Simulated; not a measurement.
# CaBe2AsP (built on the sites of a database entry of CaBe2P2): phonon inputs changed, part 2 of 2

Wanted: the effect of changed and faulty phonon settings on CaBe2AsP (built on the sites of a database entry of CaBe2P2).

DFT r2SCAN, scalar-relativistic, plane waves, PAW.

So far. Step 2 (Zone-centre response): Before it was imposed, the acoustic sum rule was missed by 2.2e-4 eV/Å² and the charge sum rule by 0.0039 e. Small misses are needed for a sound result but don't prove that mesh and cutoff are converged. The lowest optical mode is real, 120 cm⁻¹.

The structure was built from a prototype and need not be the compound's stable phase.

### Step 3. The dispersion

Stability and thermal properties need the whole zone. Linear response on a 2×2×2 q mesh gives force constants as far as a supercell of that size would, and the tensors from the zone-centre run are typed in so that the long-range dipole term is interpolated apart.

input.yaml reads:

```yaml
crystal:
  lattice:
    - [3.807956007, 2.8985e-06, 0.0]
    - [-1.9039805136, 3.2977851893, 0.0]
    - [0.0, 0.0, 6.695054591]
  atoms:
    - { symbol: Ca, position: [0.0, 0.0, -0.0058031226] }
    - { symbol: Be, position: [0.6666666667, 0.3333333333, 0.3824061131] }
    - { symbol: Be, position: [0.3333333333, 0.6666666667, 0.6273114976] }
    - { symbol: P, position: [0.6666666667, 0.3333333333, 0.7156739939] }
    - { symbol: As, position: [0.3333333333, 0.6666666667, 0.2804115179] }
kpoints:
  mp_grid: { grid: [10, 10, 4] }
hamiltonian:
  xc: r2scan
scf:
  occupations: { method: fixed }
output:
  eigenvalues: true
phonons:
  method: dfpt
  qmesh: [2, 2, 2]
  temperatures: { t_max: 1000, t_step: 50 }
  qpath:
    path:
      - [[0.0, 0.0, 0.0], [0.5, 0.0, 0.0], [0.33333333, 0.33333333, 0.0], [0.0, 0.0, 0.0], [0.0, 0.0, 0.5], [0.5, 0.0, 0.5], [0.33333333, 0.33333333, 0.5], [0.0, 0.0, 0.5]]
      - [[0.5, 0.0, 0.5], [0.5, 0.0, 0.0]]
      - [[0.33333333, 0.33333333, 0.5], [0.33333333, 0.33333333, 0.0]]
    npoints: 10
  non_analytic_term:
    high_frequency_dielectric_tensor: [[8.6698, 0.0, 0.0], [0.0, 8.6698, 0.0], [0.0, 0.0, 9.2098]]
    born_effective_charges:
      - { species: Ca, tensor: [[2.1204, 0.0, 0.0], [0.0, 2.1204, 0.0], [0.0, 0.0, 3.3954]] }
      - { species: Be, tensor: [[1.4496, 0.0, 0.0], [0.0, 1.4496, 0.0], [0.0, 0.0, 1.2486]] }
      - { species: Be, tensor: [[1.5772, 0.0, 0.0], [0.0, 1.5772, 0.0], [0.0, 0.0, 1.4024]] }
      - { species: P, tensor: [[-2.6627, 0.0, 0.0], [0.0, -2.6627, 0.0], [0.0, 0.0, -3.13]] }
      - { species: As, tensor: [[-2.4845, 0.0, 0.0], [0.0, -2.4845, 0.0], [0.0, 0.0, -2.9165]] }
    source: "zone-centre run at this cell"
```

Run with:

```sh
$ dft run input.yaml --threads 8 --pin off --max-ram 14336MiB --backend cpu --events-out ev --progress --plain --runs-dir out
```

Numbers of over 12 decimals in the logs are rounded to 6 here.

Output:

```text
Warning: phonons: the dynamical matrix that this run interpolates holds no multipole term above the dipole-dipole one, and a site of this crystal is no centre of inversion, so its interpolated transverse optical and acoustic branches and sound speeds can stay off near Gamma, and the density of states and the thermodynamics with them. What a run solves at a wave vector of phonons.qpoints, Gamma apart, where the deck admits one, is free of this, and under fd what a larger phonons.supercell samples
[...]
Crystal: 5 atoms, lattice volume = 84.075 Å³
Basis set: ecut = 500 eV, 2071 PW (Γ), exchange–correlation on 180×180×300 points (216 copies of the dense FFT grid, shifted against one another)
Bands: 22, of which v1, the nominal top of the filled ones, is band 17 counted from 1 (16 counted from 0)
Symmetry: 6 space group operations
k-points: 117 of 400 (irreducible under 2 space group operations, time reversal used)
[...]
SCF iter   1: F=—  HF=-7635.988582 eV  |F-HF|=—  |Δ(HF+E_count)|=         —  Δρ=5.65e-3  dr2=4.76e-2  dr2_τ=4.79e-2  ethr=1.77e-3  ⟨swp⟩=5.1  Hψ=11165  notcnv=0  defer=328
[...]
SCF iter  10: F=-7636.113277 eV  HF=-7636.113277 eV  |F-HF|=1.82e-12  |Δ(HF+E_count)|=  1.55e-11  Δρ=2.84e-8  dr2=6.41e-13  dr2_τ=1.14e-13  ethr=1.00e-12  ⟨swp⟩=15.7  Hψ=20197  notcnv=0
SCF 1 converged in 10 iterations: F = -7636.113277 eV  dr2 = 6.41e-13
[...]
NSCF: frozen V_eff on 50 k-points
[...]
SCF converged after 10 iterations
Free energy (F): -7636.113277 eV
[...]
Internal energy: -7636.113277 eV  (E = F + TS)
E sigma→0 (E₀):  -7636.113277 eV
Fermi energy:    8.319443 eV
[...]
--- Band table (eV; the first three rows and the last of 117) ---
  k-point 0: bands = [... 13 lower, 6.4355, 7.8535, 8.3194, 8.3194, 9.9994, 11.1613, 11.1613, 11.1896, ... 1 higher]
  k-point 1: bands = [... 13 lower, 6.5470, 6.6685, 8.0001, 8.0001, 10.4563, 11.2998, 11.2998, 11.4509, ... 1 higher]
  k-point 2: bands = [... 13 lower, 6.7036, 6.7036, 7.6757, 7.6757, 10.5797, 11.1894, 11.1894, 11.6714, ... 1 higher]
  k-point 116: bands = [... 13 lower, 4.1545, 4.8426, 5.6768, 6.1725, 10.8515, 11.1788, 12.2128, 12.9692, ... 1 higher]
[...]
ASR residual: 2.375e-4 → 0.000e0 eV/Å²; symmetrization residual: 8.850e-5 eV/Å²
  ASR residual per site (eV/Å²): 2.67e-5 1.22e-4 2.37e-4 9.95e-5 1.41e-4
[...]
--- Phonons (arbitrary-q DFPT): 4 irreducible q on the 2×2×2 mesh ---
  q = [0.0000, 0.0000, 0.0000] (star 1, of the zone-centre solve; hermiticity 1.75e-5, symmetrization 5.04e-6): -0.00 0.00 0.00 120.21 120.21 194.64 194.64 228.42 291.40 405.16 435.41 435.41 451.20 451.20 505.64
  q = [0.0000, 0.0000, -0.5000] (star 1, 10 solved perturbations in 1270 linear systems a pass and spin channel, the states on 204 of 400 k-point pairs; hermiticity 7.93e-7, symmetrization 4.82e-10): 67.68 67.68 108.79 108.79 143.86 191.68 191.68 205.87 317.36 416.20 436.66 436.66 450.15 450.15 539.33
[...]
sum rule: each row above includes the acoustic sum rule's correction from the zone centre's row sums; it moved no ω² by more than (2.68 cm⁻¹)²
  mesh force constants: q→R imaginary residual 1.05e-17; ASR residual 2.375e-4 → 0.000e0 eV/Å²; symmetrization residual 7.105e-15 eV/Å²
  interpolated dispersion: 94 rows × 15 modes
  density of states and harmonic sums: on the 20×20×10 q-mesh, interpolated from the force constants of a 2×2×2 supercell (with the dipole–dipole term of supplied tensors)
  largest difference from the sums on the solved wave vectors: F 5.29e-2 eV, S 8.53e-5 and C_V 3.21e-5 eV/K
  zero-point energy: 0.272152 eV/cell   skipped modes (ω ≤ 0): 3   left out of the sums: 5.00e-5 of the cell's modes: C_V's classical limit lies that fraction below 3 k_B per atom; for a crystal, a wire or a layer, F and S can be off by more, and a phonons.interpolated_qmesh denser along its periods is the remedy for the sampling
```

Run time: 17 min. Hardware: 8 threads of Arm Neoverse V1, shared host; peak memory 3.9 GiB; 2.2 h of CPU time.

This step gave:

| Item | Value |
| --- | --- |
| gap on the k-mesh | 0.9158 eV |
| sum-rule residual before enforcement | 2.37e-4 eV/Å² |
| lowest frequency on the path | 0 cm⁻¹ |
| highest frequency on the path or at a solved wavevector | 539.7 cm⁻¹ |
| mean frequency | 292.7 cm⁻¹ |
| Debye temperature (second moment) | 596 K |
| logarithmic mean frequency | 260 cm⁻¹ |
| lowest optical zone-centre mode | 120.2 cm⁻¹ |
| lowest mode on the q mesh (acoustic modes at Γ apart) | 67.68 cm⁻¹ |
| zero-point energy per atom | 54.43 meV |
| heat capacity at 300 K | 20.81 J/(mol atoms K) |
| vibrational entropy at 300 K | 21.69 J/(mol atoms K) |
| edges of the widest gap between branches, on path and mesh | 323.9, 374 cm⁻¹ |

Frequencies (cm⁻¹) solved at each irreducible wavevector; negative means imaginary. Frequencies by wavevector, by row:

| q in reciprocal lattice units | star | mode 1 | mode 2 | mode 3 | mode 4 | mode 13 | mode 14 | mode 15 |
| --- | --- | --- | --- | --- | --- | --- | --- | --- |
| 0 0 0 | 1 | 0 | 0 | 0 | 120.2 | 451.2 | 451.2 | 505.6 |
| 0 0 -0.5 | 1 | 67.7 | 67.7 | 108.8 | 108.8 | 450.1 | 450.1 | 539.3 |
| 0 -0.5 0 | 3 | 122.7 | 153.9 | 161.8 | 173.1 | 420.4 | 471.9 | 514.6 |
| 0 -0.5 -0.5 | 3 | 114 | 122.3 | 168 | 181.6 | 419.9 | 474.1 | 529.6 |

Symmetry leaves 4 wavevectors to solve. The lowest mode among them, the acoustic zeros apart, lies at q = (0, 0, -0.5) and is real, 67.7 cm⁻¹.

### Step 4. Test: Methfessel-Paxton smearing 0.05 eV

The change under test: Methfessel-Paxton smearing 0.05 eV. Smearing changes how the states near the Fermi level or the gap screen a displacement. Against the base run the input also has no typed dielectric and Born tensors.

input.yaml, the sections that differ from step 3:

```yaml
scf:
  occupations: { method: methfessel_paxton, width: 0.05 }
phonons:
  method: dfpt
  qmesh: [2, 2, 2]
  temperatures: { t_max: 1000, t_step: 50 }
  qpath:
    path:
      - [[0.0, 0.0, 0.0], [0.5, 0.0, 0.0], [0.33333333, 0.33333333, 0.0], [0.0, 0.0, 0.0], [0.0, 0.0, 0.5], [0.5, 0.0, 0.5], [0.33333333, 0.33333333, 0.5], [0.0, 0.0, 0.5]]
      - [[0.5, 0.0, 0.5], [0.5, 0.0, 0.0]]
      - [[0.33333333, 0.33333333, 0.5], [0.33333333, 0.33333333, 0.0]]
    npoints: 10
# crystal, kpoints, hamiltonian, output: as in step 3
```

Output:

```text
[...]
Crystal: 5 atoms, lattice volume = 84.075 Å³
Basis set: ecut = 500 eV, 2071 PW (Γ), exchange–correlation on 180×180×300 points (216 copies of the dense FFT grid, shifted against one another)
Bands: 22, of which v1, the nominal top of the filled ones, is band 17 counted from 1 (16 counted from 0)
Symmetry: 6 space group operations
k-points: 117 of 400 (irreducible under 2 space group operations, time reversal used)
[...]
SCF iter   1: F=—  HF=-7635.988184 eV  |F-HF|=—  |Δ(HF+E_count)|=         —  Δρ=5.64e-3  dr2=4.69e-2  dr2_τ=4.78e-2  ethr=1.77e-3  ⟨swp⟩=8.6  Hψ=15944  notcnv=0
[...]
SCF iter  10: F=-7636.113277 eV  HF=-7636.113277 eV  |F-HF|=2.73e-12  |Δ(HF+E_count)|=  1.64e-11  S|Δr|=    0.00e0  Δρ=2.90e-8  dr2=7.84e-13  dr2_τ=1.12e-13  ethr=1.00e-12  ⟨swp⟩=12.4  Hψ=14987  notcnv=0
SCF 1 converged in 10 iterations: F = -7636.113277 eV  dr2 = 7.84e-13
[...]
Basis set: ecut = 500 eV, 2071 PW (Γ), exchange–correlation on 120×120×200 points (64 copies of the dense FFT grid, shifted against one another)
k-points: 50 of 400 (time reversal used)
[...]
iter 1 solved again at ethr=1.09e-6 eV; its pass at ethr=3.10e-3 eV (dr2=3.69e-4 eV) is discarded
SCF iter   1: F=—  HF=-7636.113277 eV  |F-HF|=—  |Δ(HF+E_count)|=         —  Δρ=1.20e-6  dr2=1.89e-9  dr2_τ=8.06e-11  ethr=1.09e-6  ⟨swp⟩=3.0  Hψ=9513  notcnv=0
eigensolver tolerance schedule: the retry pair's looser diagonalisation over-reported the residual by 195623.59 of it (diagonalisation noise at an unbounded share of the residual, at the tolerance the schedule requests for it); recorded, not acted on — ethr = c·dr2/N_el stays at c = 1.0e-1
[...]
SCF iter   2: F=—  HF=-7636.113277 eV  |F-HF|=—  |Δ(HF+E_count)|=   4.43e-8  S|Δr|=    0.00e0  Δρ=6.79e-7  dr2=6.63e-10  dr2_τ=1.05e-10  ethr=5.55e-12  ⟨swp⟩=4.7  Hψ=3098  notcnv=0
[...]
SCF iter   6: F=-7636.113277 eV  HF=-7636.113277 eV  |F-HF|=4.55e-12  |Δ(HF+E_count)|=  4.55e-12  S|Δr|=    0.00e0  Δρ=8.23e-8  dr2=8.70e-12  dr2_τ=3.66e-13  ethr=1.00e-12  ⟨swp⟩=3.4  Hψ=3176  notcnv=0
SCF 2 converged in 6 iterations: F = -7636.113277 eV  dr2 = 8.70e-12
[...]
SCF iter   4: F=-7636.113277 eV  HF=-7636.113277 eV  |F-HF|=3.09e-11  |Δ(HF+E_count)|=  2.00e-11  Δρ=2.13e-7  dr2=5.35e-11  dr2_τ=2.76e-12  ethr=1.00e-12  ⟨swp⟩=10.9  Hψ=13722  notcnv=0
SCF 3 converged in 4 iterations: F = -7636.113277 eV  dr2 = 5.35e-11
[...]
Bands: 18, of which v1, the nominal top of the filled ones, is band 17 counted from 1 (16 counted from 0)
k-points: 234 of 864 (irreducible under 2 space group operations, time reversal used)
[...]
Eigensolver: Dense (234 Hₖ)
SCF iter   1: F=—  HF=-7636.102145 eV  |F-HF|=—  |Δ(HF+E_count)|=         —  Δρ=1.60e-4  dr2=4.29e-6  dr2_τ=5.37e-6  ethr=1.00e-1
[...]
SCF iter   3: F=-7636.102158 eV  HF=-7636.102158 eV  |F-HF|=6.20e-10  |Δ(HF+E_count)|=   3.12e-6  Δρ=8.73e-6  dr2=5.79e-8  dr2_τ=7.34e-9  ethr=3.73e-9
SCF 1 converged in 3 iterations: F = -7636.102158 eV  dr2 = 5.79e-8
[...]
SCF converged after 10 iterations
Stability not checked: this state was not tested for a lower state beside it, because cold or Methfessel-Paxton smearing, or corrected tetrahedra, fill the levels in a way that the test cannot read (fill_not_monotonic; see scf.lower_state_search)
Free energy (F): -7636.113277 eV
[...]
Internal energy: -7636.113277 eV  (E = F + TS)
E sigma→0 (E₀):  -7636.113277 eV
Fermi energy:    8.776774 eV
Step filling:    the computed levels leave a gap of 0.9158 eV = 18.3 smearing widths at the electron count; against every level under it full and every level over it empty, smearing changes F+E_penalty+E_count by +6.46e-38 meV and its σ→0 estimate by -2.66e-36 meV
[...]
--- Band table (eV; the first three rows and the last of 117) ---
  k-point 0: bands = [... 13 lower, 6.4355, 7.8535, 8.3194, 8.3194, 9.9994, 11.1613, 11.1613, 11.1896, ... 1 higher]
  k-point 1: bands = [... 13 lower, 6.5470, 6.6685, 8.0001, 8.0001, 10.4563, 11.2998, 11.2998, 11.4509, ... 1 higher]
  k-point 2: bands = [... 13 lower, 6.7036, 6.7036, 7.6757, 7.6757, 10.5797, 11.1894, 11.1894, 11.6714, ... 1 higher]
  k-point 116: bands = [... 13 lower, 4.1545, 4.8426, 5.6768, 6.1725, 10.8515, 11.1788, 12.2128, 12.9692, ... 1 higher]
[...]
ASR residual: 2.367e-4 → 0.000e0 eV/Å²; symmetrization residual: 8.850e-5 eV/Å²
  ASR residual per site (eV/Å²): 2.82e-5 1.22e-4 2.37e-4 9.72e-5 1.39e-4
[...]
Unit cell's response to a homogeneous field: 3 representative field directions (Σ response iterations 18)
  ε∞ (high-frequency dielectric tensor):
        8.669695     0.000000    -0.000000
        0.000000     8.669695     0.000000
       -0.000000     0.000000     9.209945
  ε⁰ (static dielectric tensor): not given — the deck does not say what the cell's rigid motions are, and on a molecule in a box or a wire the rigid rotations would enter the sum over the modes at Γ. For a crystal or a slab, whose only rigid motions are the translations, set phonons.rigid_motions: translations.
  Born effective charges Z* (e; rows j = field, columns β = displacement):
    site 0:
         2.12068    0.00000   -0.00000
         0.00000    2.12068    0.00000
        -0.00000    0.00000    3.39475
    site 1:
         1.44927    0.00000    0.00000
         0.00000    1.44927    0.00000
         0.00000    0.00000    1.24941
    site 2:
         1.57728    0.00000    0.00000
         0.00000    1.57728    0.00000
         0.00000    0.00000    1.40235
    site 3:
        -2.66310   -0.00000    0.00000
        -0.00000   -2.66310   -0.00000
         0.00000   -0.00000   -3.13049
    site 4:
        -2.48413   -0.00000   -0.00000
        -0.00000   -2.48413   -0.00000
        -0.00000   -0.00000   -2.91602
  Z* charge neutrality: 4.901e-3 e pre-enforcement
  solved inside a basis spanned on the 10×10×4 k-mesh, on 12×12×6 k-points, its susceptibility summed on 16×16×8: ε∞ is read to err by 3.1e-2, Z* by 2.2e-2 e; Z* is corrected for what the basis lacks
  optical modes at Γ without the LO–TO term, one row a degenerate level:
      ω (cm⁻¹)  modes    IR ((D/Å)²/amu)
        120.21      2             0.1502
        194.64      2             6.0215
        228.42      1            10.1758
        291.40      1             4.8033
        405.16      1             0.0001
        435.41      2            36.8612
        451.20      2             0.0016
        505.64      1            10.6031
  optical modes at Γ + LO–TO along q̂ = [1.0000, 0.0000, 0.0000]:
      ω (cm⁻¹)  modes    IR ((D/Å)²/amu)
        120.21      1             0.0751
        120.75      1             0.0264
        194.64      1             3.0108
        210.58      1             1.5971
        228.42      1            10.1758
        291.40      1             4.8033
        405.16      1             0.0001
        435.41      1            18.4306
        451.20      1             0.0001
        451.20      1             0.0008
        495.94      1            19.8936
        505.64      1            10.6031
  optical modes at Γ + LO–TO along q̂ = [0.0000, 1.0000, 0.0000]:
      ω (cm⁻¹)  modes    IR ((D/Å)²/amu)
        120.21      1             0.0751
        120.75      1             0.0264
[...]
451.20      1             0.0001
        451.20      1             0.0008
        495.94      1            19.8936
        505.64      1            10.6031
  optical modes at Γ + LO–TO along q̂ = [0.0000, 0.0000, 1.0000]:
      ω (cm⁻¹)  modes    IR ((D/Å)²/amu)
        120.21      2             0.1502
        194.64      2             6.0215
        258.81      1             2.1381
        323.88      1             8.1586
        405.16      1             0.0001
        435.41      2            36.8612
        451.20      2             0.0016
        539.76      1            15.2855
--- Phonons (arbitrary-q DFPT): 4 irreducible q on the 2×2×2 mesh ---
[...]
interpolated dispersion: 94 rows × 15 modes
[...]
```

Wall time 19 min (8 threads); peak memory 4.2 GiB; 2.5 h of CPU time.

This step gave:

| Item | Value |
| --- | --- |
| miss of the charge sum rule | 0.004901 e |
| estimated error of the dielectric tensor | 0.03141 |
| estimated error of the Born charges | 0.02229 e |
| highest frequency on the path or at a solved wavevector | 539.8 cm⁻¹ |
| largest Born charge (third of the trace) | -2.819 e |
| top of the zone-centre spectrum with the field | 539.8 cm⁻¹ |

Frequencies (cm⁻¹) solved at each irreducible wavevector; negative means imaginary. Frequencies by wavevector, by row:

| q in reciprocal lattice units | star | mode 1 | mode 2 | mode 3 | mode 4 | mode 13 | mode 14 | mode 15 |
| --- | --- | --- | --- | --- | --- | --- | --- | --- |
| 0 0 0 | 1 | 0 | 0 | 0 | 120.2 | 451.2 | 451.2 | 505.6 |
| 0 0 -0.5 | 1 | 67.7 | 67.7 | 108.8 | 108.8 | 450.1 | 450.1 | 539.3 |
| 0 -0.5 0 | 3 | 122.7 | 153.9 | 161.8 | 173.1 | 420.4 | 471.9 | 514.6 |
| 0 -0.5 -0.5 | 3 | 114 | 122.3 | 168 | 181.6 | 419.9 | 474.1 | 529.6 |

Without the LO-TO term. Patterns of degenerate modes are one choice out of their space. Modes at Γ, with each element's share of the kinetic energy:

| mode | frequency (cm⁻¹) | symmetry | Ca % | Be % | P % | As % |
| --- | --- | --- | --- | --- | --- | --- |
| 1 | 0.0 | acoustic | 24 | 11 | 19 | 46 |
| 2 | 0.0 | acoustic | 24 | 11 | 19 | 46 |
| 3 | 0.0 | acoustic | 24 | 11 | 19 | 46 |
| 4 | 120.2 | E | 8 | 15 | 37 | 41 |
| 5 | 120.2 | E | 8 | 15 | 37 | 41 |
| 6 | 194.6 | E | 68 | 8 | 20 | 4 |
| 7 | 194.6 | E | 68 | 8 | 20 | 4 |
| 8 | 228.4 | A1 | 60 | 1 | 0 | 39 |
| 9 | 291.4 | A1 | 12 | 9 | 68 | 12 |
| 10 | 405.2 | A1 | 1 | 94 | 4 | 2 |
| 11 | 435.4 | E | 0 | 80 | 15 | 4 |
| 12 | 435.4 | E | 0 | 80 | 15 | 4 |
| 13 | 451.2 | E | 0 | 86 | 8 | 6 |
| 14 | 451.2 | E | 0 | 86 | 8 | 6 |
| 15 | 505.6 | A1 | 4 | 86 | 9 | 1 |

With Methfessel-Paxton smearing 0.05 eV the modes on the same q mesh, paired by rank, move by less than 0.1 cm⁻¹. The gap is many times the width, so the smearing changes the occupations by next to nothing.

### Step 5. Results

| Property | Result |
| --- | --- |
| highest optical mode at the zone centre (no LO-TO term), base | 506 cm⁻¹ |
| lowest optical zone-centre mode, base | 120 cm⁻¹ |
| highest optical mode at the zone centre (no LO-TO term), Methfessel-Paxton smearing 0.05 eV | 506 cm⁻¹ |
| lowest optical zone-centre mode, Methfessel-Paxton smearing 0.05 eV | 120 cm⁻¹ |

What this shows: With Methfessel-Paxton smearing 0.05 eV the modes on the same q mesh, paired by rank, move by less than 0.1 cm⁻¹. The gap is many times the width, so the smearing changes the occupations by next to nothing. With the field response the log warns that the k mesh is coarse for the force constants too, so the frequencies may not be converged. The q mesh stands for a supercell only 7.6 Å across, so branches between the solved wavevectors are rough. The program warns that the interpolation holds no quadrupole term, so branches close to Γ can be off in this crystal. The starting cell was built on a prototype and not taken from a measurement, so the phase need not exist. These are harmonic frequencies at zero temperature: anharmonic shifts, linewidths and thermal expansion are left out.

[Logs are printed without paths, hosts, clocks, repeated set-up lines and the standing remarks that a program may print on its own settings, such as how far it seeks lower states.]

[Hosts, paths, dates, database ids (printed as entryN), source tags and the programs' standing remarks are cut or masked in the printed files.]
